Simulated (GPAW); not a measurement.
**Ballistic transport through a Li chain with a Mg atom on top of one atom, from relaxation to T(E)**

How well does a Li chain with a Mg atom on top of one atom conduct once its atoms have relaxed, and how much do cheaper levels lose?

Main program and level: GPAW 26.7.0; GPAW LCAO, PAW setups; relaxation of the junction within the symmetry of its start, lead ends held, in the first sound run; inputs show where later runs differ.

This is a report of a sequence of runs, with most program output left out.

## 1. Starting point

The cell holds 14 atoms: 13 Li and 1 Mg. Its edges and angles: a = 9.000 Å, b = 9.000 Å, c = 38.350 Å, α = 90.0°, β = 90.0°, γ = 90.0°. Regions: left lead, 6 atoms (6 Li); channel, 2 atoms (1 Li and 1 Mg); right lead, 6 atoms (6 Li). Vacuum lies along a and b. The structure is stacked along c, and the current runs across the ab planes.

## 2. Relaxing the atoms

Transmission follows bond lengths closely, so the atoms between the held lead ends are relaxed first, within whatever symmetry the start has.

The input, run.py:

```python
import json
from ase import Atoms
from ase.constraints import FixAtoms
from ase.optimize import BFGS
from gpaw import GPAW, FermiDirac

device = Atoms(
    ['Li', 'Li', 'Li', 'Li', 'Li', 'Li', 'Li', 'Mg', 'Li', 'Li', 'Li', 'Li', 'Li', 'Li'],
    positions=[
        [4.50000, 4.50000, 1.47500],
        [4.50000, 4.50000, 4.42500],
        [4.50000, 4.50000, 7.37500],
        [4.50000, 4.50000, 10.32500],
        [4.50000, 4.50000, 13.27500],
        [4.50000, 4.50000, 16.22500],
        [4.50000, 4.50000, 19.17500],
        [7.34530, 4.50000, 19.17500],
        [4.50000, 4.50000, 22.12500],
        [4.50000, 4.50000, 25.07500],
        [4.50000, 4.50000, 28.02500],
        [4.50000, 4.50000, 30.97500],
        [4.50000, 4.50000, 33.92500],
        [4.50000, 4.50000, 36.87500]],
    cell=[[9.0, 0.0, 0.0], [0.0, 9.0, 0.0], [0.0, 0.0, 38.35]],
    pbc=True)

device.set_constraint(FixAtoms([0, 1, 2, 3, 4, 9, 10, 11, 12, 13]))
device.calc = GPAW(mode='lcao', basis='dzp', xc='PBE', h=0.18,
                   kpts={'size': (1, 1, 2), 'gamma': True},
                   symmetry={'tolerance': 1e-3, 'extra_ids': [1, 1, 1, 1, 1, 0, 0, 0, 0, 1, 1, 1, 1, 1]},
                   occupations=FermiDirac(0.1), maxiter=250,
                   mixer=dict(beta=0.1, nmaxold=8, weight=100.0),
                   convergence=dict(density=0.0001), txt='relax.txt')
path = []
opt = BFGS(device, maxstep=0.15)
opt.attach(lambda: path.append((device.get_potential_energy(), device.positions.tolist(), device.get_forces().tolist())))
relaxed = bool(opt.run(fmax=0.05, steps=50))
json.dump(dict(relaxed=relaxed, path=path, positions=device.positions.tolist(), moments=device.get_magnetic_moments().tolist(),
               forces=device.get_forces(apply_constraint=False).tolist()), open('result.json', 'w'))
```

The run is started by

```
$ OMP_NUM_THREADS=1 OPENBLAS_NUM_THREADS=1 python run.py
```

The job ended after 7.4 min (1 thread of Arm Neoverse V1, shared host; peak memory 1.5 GiB).

Step by step:

| step | energy less that of the first step (eV) | largest force (eV/Å) |
| --- | --- | --- |
| 1 | 0.0000 | 0.1833 |
| 2 | -0.0007 | 0.1799 |
| 3 | -0.0215 | 0.1345 |
| 4 | -0.0232 | 0.1652 |
| 5 | -0.0248 | 0.1952 |
| 6 | -0.0268 | 0.2225 |
| 7 | -0.0310 | 0.2517 |
| 8 | -0.0404 | 0.2883 |
| 9 | -0.0506 | 0.3082 |
| 10 | -0.0687 | 0.3166 |
| 11 | -0.1076 | 0.3117 |
| 12 | -0.1527 | 0.2908 |
| 13 | -0.1988 | 0.2342 |
| 14 | -0.2265 | 0.0477 |

The atoms that moved most (Å):

| atom | dx | dy | dz | length |
| --- | --- | --- | --- | --- |
| Li9 | 0.817 | 0.000 | -0.126 | 0.827 |
| Li6 | 0.817 | 0.000 | 0.126 | 0.827 |
| Mg8 | -0.727 | 0.000 | 0.000 | 0.727 |
| Li7 | -0.712 | 0.000 | 0.000 | 0.712 |

The relaxation lowered the energy of the cell by 0.227 eV (energies extrapolated to zero smearing; the optimiser's log prints free energies). The largest force left on a free atom is 0.048 eV/Å.

## 3. GPAW, dzp

The script solves lead and junction separately, takes H and S in the orbital basis, and joins semi-infinite leads through their self-energies; the dzp basis is the working standard.

This step: GPAW LCAO, PAW setups; Landauer transmission from Green's functions with principal layers (ASE), zero bias (GPAW 26.7.0).

The input, run.py:

```python
import json
import numpy as np
from ase import Atoms
from ase.transport.calculators import TransportCalculator
from gpaw import GPAW, FermiDirac
from gpaw.lcao.tools import get_lcao_hamiltonian
from scipy.linalg import eigh

# The junction with lead layers at both ends, along the third cell vector
device = Atoms(
    ['Li', 'Li', 'Li', 'Li', 'Li', 'Li', 'Li', 'Mg', 'Li', 'Li', 'Li', 'Li', 'Li', 'Li'],
    positions=[
        [4.50000, 4.50000, 1.47500],
        [4.50000, 4.50000, 4.42500],
        [4.50000, 4.50000, 7.37500],
        [4.50000, 4.50000, 10.32500],
        [4.50000, 4.50000, 13.27500],
        [5.31732, 4.50000, 16.35105],
        [3.78816, 4.50000, 19.17500],
        [6.61810, 4.50000, 19.17500],
        [5.31732, 4.50000, 21.99895],
        [4.50000, 4.50000, 25.07500],
        [4.50000, 4.50000, 28.02500],
        [4.50000, 4.50000, 30.97500],
        [4.50000, 4.50000, 33.92500],
        [4.50000, 4.50000, 36.87500]],
    cell=[[9.0, 0.0, 0.0], [0.0, 9.0, 0.0], [0.0, 0.0, 38.35]],
    pbc=True)

# One principal layer of the lead: the first 3 atoms of the device
lead = Atoms(
    ['Li', 'Li', 'Li'],
    positions=[
        [4.50000, 4.50000, 1.47500],
        [4.50000, 4.50000, 4.42500],
        [4.50000, 4.50000, 7.37500]],
    cell=[[9.0, 0.0, 0.0], [0.0, 9.0, 0.0], [0.0, 0.0, 8.85]],
    pbc=True)

settings = dict(mode='lcao', basis='dzp', xc='PBE', h=0.2,
                occupations=FermiDirac(0.1), maxiter=250,
                mixer=dict(beta=0.1, nmaxold=8, weight=100.0),
                convergence=dict(density=0.0001))
energies = np.arange(-2, 2 + 1e-9, 0.025)
eta = 0.0001
n1, n2 = 1, 1
# k and -k transmit alike, so half of the mesh across the current serves
mesh = [(i, j) for i in range(n1) for j in range(n2) if (i, j) <= (-i % n1, -j % n2)]
weights = np.array([1 if (i, j) == (-i % n1, -j % n2) else 2 for i, j in mesh]) / (n1 * n2)


def ground_state(atoms, size, txt):
    atoms.calc = GPAW(kpts={'size': size, 'gamma': True}, symmetry={'tolerance': 1e-3}, txt=txt, **settings)
    atoms.get_potential_energy()
    return atoms.calc.get_fermi_level()


def blocks(atoms, fermi, points, nz, cells):
    """H - E_F S and S between cell 0 and the cells above it, at each point across the current."""
    kz = np.arange(nz) / nz
    calc = atoms.calc.fixed_density(kpts=[(*k, z) for k in points for z in kz], symmetry='off', txt=None)
    H, S = get_lcao_hamiltonian(calc)
    H = (H - fermi * S).reshape(len(H), len(points), nz, *S.shape[1:])
    S = S.reshape(H.shape[1:])
    phases = [np.exp(-2j * np.pi * kz * R) / nz for R in cells]
    return [(np.einsum('skzij,z->ksij', H, p), np.einsum('kzij,z->kij', S, p)) for p in phases]


def pair(a, b):
    return np.block([[a, b], [b.T.conj(), a]])


def count_channels(h, s, cells, nk=240):
    """Half the number of times that the lead's bands cross each energy, unfolded to its shortest repeat."""
    b = len(h) // cells
    bands = []
    for k in (np.arange(nk + 1) + 0.5) / nk:
        hk, sk = h[:b, :b].copy(), s[:b, :b].copy()
        for R in range(1, cells):
            phase, block = np.exp(2j * np.pi * k * R), slice(R * b, (R + 1) * b)
            hk += h[:b, block] * phase + (h[:b, block] * phase).T.conj()
            sk += s[:b, block] * phase + (s[:b, block] * phase).T.conj()
        w, u = eigh(sk)
        x = u[:, w > 1e-5] / w[w > 1e-5]**0.5  # drop near-dependent combinations
        bands.append(np.r_[eigh(x.T.conj() @ hk @ x, eigvals_only=True), [1e9] * (w <= 1e-5).sum()])
    below = np.array(bands)[:, :, None] < energies
    return (below[1:] != below[:-1]).sum((0, 1)) / 2


fermi_lead = ground_state(lead, (1, 1, 13), 'lead.txt')
fermi_device = ground_state(device, (1, 1, 2), 'device.txt')
T, channels, eigen, tail, misfit, shifts = [], [], [], 0.0, 0.0, []
for first in range(0, len(mesh), 566):
    points = [(i / n1, j / n2) for i, j in mesh[first:first + 566]]
    (H0k, S0k), (H1k, S1k), (H2k, _) = blocks(lead, fermi_lead, points, 5, range(3))
    [(Hk, Sk)] = blocks(device, fermi_device, points, 2, [0])
    tail = max(tail, abs(H2k).max())
    for H0, S0, H1, S1, H, S in zip(H0k, S0k, H1k, S1k, Hk, Sk):
        n = len(S0)
        # Shift the lead onto the potential of the device's first layer
        shift = ((H[:, 0, 0] - H0[:, 0, 0]) / S0[0, 0]).real.mean()
        shifts.append(shift)
        misfit = max(misfit, abs(H[:, :n, :n] - H0 - shift * S0).max())
        Tk, Ck, Ek = [], [], []
        for s in range(len(H)):
            t = s % len(H0)  # a lead without moments serves both spins
            h1, s1 = pair(H0[t] + shift * S0, H1[t] + shift * S1), pair(S0, S1)
            leads = dict(h1=h1, s1=s1, energies=energies, eta=eta, eta1=eta, eta2=eta)
            calc = TransportCalculator(h=H[s], s=S, eigenchannels=3, **leads)
            Tk.append(calc.get_transmission())
            Ek.append(np.sort(calc.eigenchannels_ne, axis=0)[::-1])
            Ck.append(count_channels(h1, s1, 6))
        T.append(Tk)
        channels.append(Ck)
        eigen.append(Ek)
T, channels = np.array(T), np.array(channels)
mean, open_channels = np.einsum('kse,k->se', T, weights), np.einsum('kse,k->se', channels, weights)

print(f'basis functions: device {len(S)}, principal layer {n}')
print(f'Fermi level: lead {fermi_lead:.4f} eV, device {fermi_device:.4f} eV; lead shifted by {np.mean(shifts):.4f} eV')
print(f'largest coupling past the next layer {tail:.2e} eV, largest misfit of the first layer {misfit:.3f} eV')
print('  E-E_F (eV)   ' + 'T (one spin)  channels')
for e, t, c in zip(energies, mean.T, open_channels.T):
    print(f'{e:10.3f}  ', *[f'{x:11.4e}' for x in t], *[f'{x:9.4f}' for x in c])

kT = 8.617333e-5 * 300
fine = np.linspace(energies[0], energies[-1], 4001)
both = np.exp(np.interp(fine, energies, np.log(np.maximum(mean.sum(0) * 2 / len(mean), 1e-30))))
fermi = lambda mu: 1 / (1 + np.exp(np.clip((fine - mu) / kT, -200, 200)))
slope = fermi(0) * (1 - fermi(0)) / kT
G = np.trapezoid(both * slope, fine) / 2
seebeck = -np.trapezoid(both * slope * fine, fine) / (2 * G * 300) * 1e6
print(f'conductance at 300 K: {G:.5g} G0 a cell; thermopower {seebeck:.4g} uV/K')
bias = [0.1, 0.2, 0.5, 1.0, 1.5, 2.0]
current = [38.74 * np.trapezoid(both * (fermi(V / 2) - fermi(-V / 2)), fine) for V in bias]
for V, I in zip(bias, current):
    print(f'current from the zero-bias T(E) at {V} V: {I:.5g} uA')
zero = abs(energies).argmin()
json.dump(dict(energies=energies.tolist(), T=mean.tolist(), channels=open_channels.tolist(), G=G, seebeck=seebeck,
               bias=bias, current=current, tail=tail, misfit=misfit, shift=np.mean(shifts), n_device=len(S), n_lead=n,
               fermi=[fermi_lead, fermi_device], energy=device.get_potential_energy(),
               moments=device.get_magnetic_moments().tolist(), mesh=mesh, weights=weights.tolist(),
               T_k=T[:, :, zero].tolist(), eigen=np.array(eigen[0]).tolist()), open('result.json', 'w'))
```

Run time: 35 s. Hardware: 1 thread; peak memory 1.1 GiB.

This step gave:

- conductance: 0.6069 G₀
- largest coupling past the next principal layer: 1.28e-8 eV
- largest misfit of the first principal layer: 0.004813 eV
- shift that aligns the lead: -7.71e-4 eV
- basis functions of the junction: 84
- basis functions of a principal layer: 15
- transmission at the Fermi level (one spin): 0.6870
- open channels of the lead at the Fermi level (one spin): 1

One spin. Table of transmission, zone mean by energy, zero at the Fermi level:

energy (eV), transmission, zone mean and a bar:
```
   -2.000      0.000 
   -1.800      0.000 
   -1.600      0.000 
   -1.400      0.000 
   -1.200      0.000 
   -1.000      0.000 
   -0.800      0.000 
   -0.600      0.990 ##############################
   -0.400      0.996 ##############################
   -0.325      0.997 ##############################
   -0.200      0.993 ##############################
    0.000      0.687 #####################
    0.200      0.376 ###########
    0.400      0.630 ###################
    0.600      0.691 #####################
    0.800      0.683 #####################
    1.000      0.648 ###################
    1.150      0.944 ############################
    1.200      0.007 
    1.325      0.169 #####
    1.400      0.155 #####
    1.600      0.076 ##
    1.800      0.024 #
    2.000      0.004
```

Crossings of the lead's bands, unfolded to its shortest repeat. The open channels, zone mean by energy, zero at the Fermi level:

| energy (eV) | open channels, zone mean |
| --- | --- |
| -0.800 | 0 |
| -0.600 | 1 |
| -0.400 | 1 |
| -0.200 | 1 |
| 0.000 | 1 |
| 0.200 | 1 |
| 0.400 | 1 |
| 0.600 | 1 |
| 0.800 | 1 |
| 1.000 | 1 |
| 1.200 | 1 |
| 1.400 | 1 |
| 1.600 | 1 |
| 1.800 | 1 |
| 2.000 | 1 |

Not self-consistent under bias; the bias window is split evenly. Current through one cell, from the zero-bias transmission against bias:

| bias (V) | current through one cell, from the zero-bias transmission (μA) |
| --- | --- |
| 0.100 | 4.58 |
| 0.200 | 8.81 |
| 0.500 | 23.5 |
| 1.000 | 54.3 |
| 1.500 | 86.0 |
| 2.000 | 101 |

Transmission of the three most open eigenchannels against energy, zero at the Fermi level:

| energy (eV) | channel 1 | channel 2 = channel 3 |
| --- | --- | --- |
| -0.800 | 8.8e-9 | 0 |
| -0.700 | 0.985 | 0 |
| -0.600 | 0.990 | 0 |
| -0.500 | 0.995 | 0 |
| -0.400 | 0.996 | 0 |
| -0.300 | 0.997 | 0 |
| -0.200 | 0.993 | 0 |
| -0.100 | 0.962 | 0 |
| 0.000 | 0.687 | 0 |
| 0.100 | 0.00620 | 0 |
| 0.200 | 0.376 | 0 |
| 0.300 | 0.554 | 0 |
| 0.400 | 0.630 | 0 |
| 0.500 | 0.670 | 0 |
| 0.600 | 0.691 | 0 |
| 0.700 | 0.693 | 0 |
| 0.800 | 0.683 | 0 |
| 0.900 | 0.663 | 0 |
| 1.000 | 0.648 | 0 |
| 1.100 | 0.714 | 0 |
| 1.200 | 0.00738 | 0 |
| 1.300 | 0.165 | 0 |
| 1.400 | 0.155 | 0 |
| 1.500 | 0.115 | 0 |
| 1.600 | 0.0762 | 0 |
| 1.700 | 0.0455 | 0 |
| 1.800 | 0.0241 | 0 |
| 1.900 | 0.0108 | 0 |
| 2.000 | 0.00365 | 0 |

One computed point stands apart from its neighbours (T = 0.00620 at 0.1 eV, between 0.0385 and 0.0861), which enters the thermal average. Couplings past the next layer reach 1.3e-8 eV, small enough to drop; the matrix elements of the cell's first layer differ from the bulk lead's by up to 0.0048 eV. That layer keeps its own values in the calculation, and only beyond it is the lead taken as perfect. The Fermi levels of lead and junction count from different zeros of potential, one for each periodic cell; with both set to zero, the small remaining shift is what aligns them. By hand: G = 0.6069 × 77.48 μS = 47.0 μS, a resistance of 21.3 kΩ; at 0.1 V a linear junction would pass 4.70 μA, and the integral over the bias window gives 4.58 μA.

## 4. GPAW, szp: basis = "szp(dzp)"

One radial function a shell plus polarisation makes the matrices smaller; the question is what that costs.

run.py, as its differences from that of step 3:

```diff
@@ -39,3 +39,3 @@
 
-settings = dict(mode='lcao', basis='dzp', xc='PBE', h=0.2,
+settings = dict(mode='lcao', basis='szp(dzp)', xc='PBE', h=0.2,
                 occupations=FermiDirac(0.1), maxiter=250,
```

The job ended after 32 s (1 thread; peak memory 1.1 GiB).

Numbers from this step:

```
conductance                                    : 0.6626 G₀
largest coupling past the next principal layer : 1.26e-8 eV
largest misfit of the first principal layer    : 0.005639 eV
shift that aligns the lead                     : -4.52e-4 eV
basis functions of the junction                : 63
basis functions of a principal layer           : 12
transmission at the Fermi level (one spin)     : 0.7559
```

One spin. The transmission, zone mean by energy, zero at the Fermi level:

energy (eV), transmission, zone mean and a bar:
```
   -2.000      0.000 
   -1.900      0.000 
   -1.800      0.000 
   -1.700      0.000 
   -1.600      0.000 
   -1.500      0.000 
   -1.400      0.000 
   -1.300      0.000 
   -1.200      0.000 
   -1.100      0.000 
   -1.000      0.000 
   -0.900      0.000 
   -0.800      0.000 
   -0.700      0.987 ##############################
   -0.600      0.995 ##############################
   -0.500      0.995 ##############################
   -0.400      0.995 ##############################
   -0.300      0.996 ##############################
   -0.250      0.997 ##############################
   -0.200      0.996 ##############################
   -0.100      0.978 #############################
    0.000      0.756 #######################
    0.100      0.001 
    0.200      0.356 ###########
    0.300      0.527 ################
    0.400      0.595 ##################
    0.500      0.627 ###################
    0.600      0.642 ###################
    0.650      0.642 ###################
    0.700      0.640 ###################
    0.800      0.628 ###################
    0.900      0.605 ##################
    1.000      0.578 #################
    1.100      0.555 #################
    1.200      0.583 ##################
    1.275      0.969 #############################
    1.300      0.131 ####
    1.400      0.185 ######
    1.450      0.191 ######
    1.500      0.181 #####
    1.600      0.147 ####
    1.700      0.108 ###
    1.800      0.074 ##
    1.900      0.046 #
    2.000      0.025 #
```

Crossings of the lead's bands, unfolded to its shortest repeat. The open channels, zone mean by energy, zero at the Fermi level:

energy (eV), open channels, zone mean and a bar:
```
   -0.800       0.00 
   -0.700       1.00 ##############################
   -0.600       1.00 ##############################
   -0.500       1.00 ##############################
   -0.400       1.00 ##############################
   -0.300       1.00 ##############################
   -0.200       1.00 ##############################
   -0.100       1.00 ##############################
    0.000       1.00 ##############################
    0.100       1.00 ##############################
    0.200       1.00 ##############################
    0.300       1.00 ##############################
    0.400       1.00 ##############################
    0.500       1.00 ##############################
    0.600       1.00 ##############################
    0.700       1.00 ##############################
    0.800       1.00 ##############################
    0.900       1.00 ##############################
    1.000       1.00 ##############################
    1.100       1.00 ##############################
    1.200       1.00 ##############################
    1.300       1.00 ##############################
    1.400       1.00 ##############################
    1.500       1.00 ##############################
    1.600       1.00 ##############################
    1.700       1.00 ##############################
    1.800       1.00 ##############################
    1.900       1.00 ##############################
    2.000       1.00 ##############################
```

Not self-consistent under bias; the bias window is split evenly. Current through one cell, from the zero-bias transmission against bias:

| bias (V) | current through one cell, from the zero-bias transmission (μA) |
| --- | --- |
| 0.100 | 4.98 |
| 0.200 | 9.41 |
| 0.500 | 24.0 |
| 1.000 | 54.2 |
| 1.500 | 84.2 |
| 2.000 | 97.3 |

The transmission of the three most open eigenchannels by energy, zero at the Fermi level:

| energy (eV) | channel 1 | channel 2 = channel 3 |
| --- | --- | --- |
| -0.800 | 7.5e-10 | 0 |
| -0.700 | 0.987 | 0 |
| -0.600 | 0.995 | 0 |
| -0.500 | 0.995 | 0 |
| -0.400 | 0.995 | 0 |
| -0.300 | 0.996 | 0 |
| -0.200 | 0.996 | 0 |
| -0.100 | 0.978 | 0 |
| 0.000 | 0.756 | 0 |
| 0.100 | 0.00103 | 0 |
| 0.200 | 0.356 | 0 |
| 0.300 | 0.527 | 0 |
| 0.400 | 0.595 | 0 |
| 0.500 | 0.627 | 0 |
| 0.600 | 0.642 | 0 |
| 0.700 | 0.640 | 0 |
| 0.800 | 0.628 | 0 |
| 0.900 | 0.605 | 0 |
| 1.000 | 0.578 | 0 |
| 1.100 | 0.555 | 0 |
| 1.200 | 0.583 | 0 |
| 1.300 | 0.131 | 0 |
| 1.400 | 0.185 | 0 |
| 1.500 | 0.181 | 0 |
| 1.600 | 0.147 | 0 |
| 1.700 | 0.108 | 0 |
| 1.800 | 0.0737 | 0 |
| 1.900 | 0.0455 | 0 |
| 2.000 | 0.0246 | 0 |

The conductance, 0.663 G₀, lies 9.2 % above that of the dzp run. One computed point stands apart from its neighbours (T = 0.00103 at 0.1 eV, between 0.0681 and 0.0690), which enters the thermal average.

[end of part 1 of 2]

[Logs are printed without paths, hosts, clocks, repeated set-up lines and the standing remarks that a program may print on its own settings, such as how far it seeks lower states.]

[Hosts, paths, dates, database ids (printed as entryN), source tags and the programs' standing remarks are cut or masked in the printed files.]
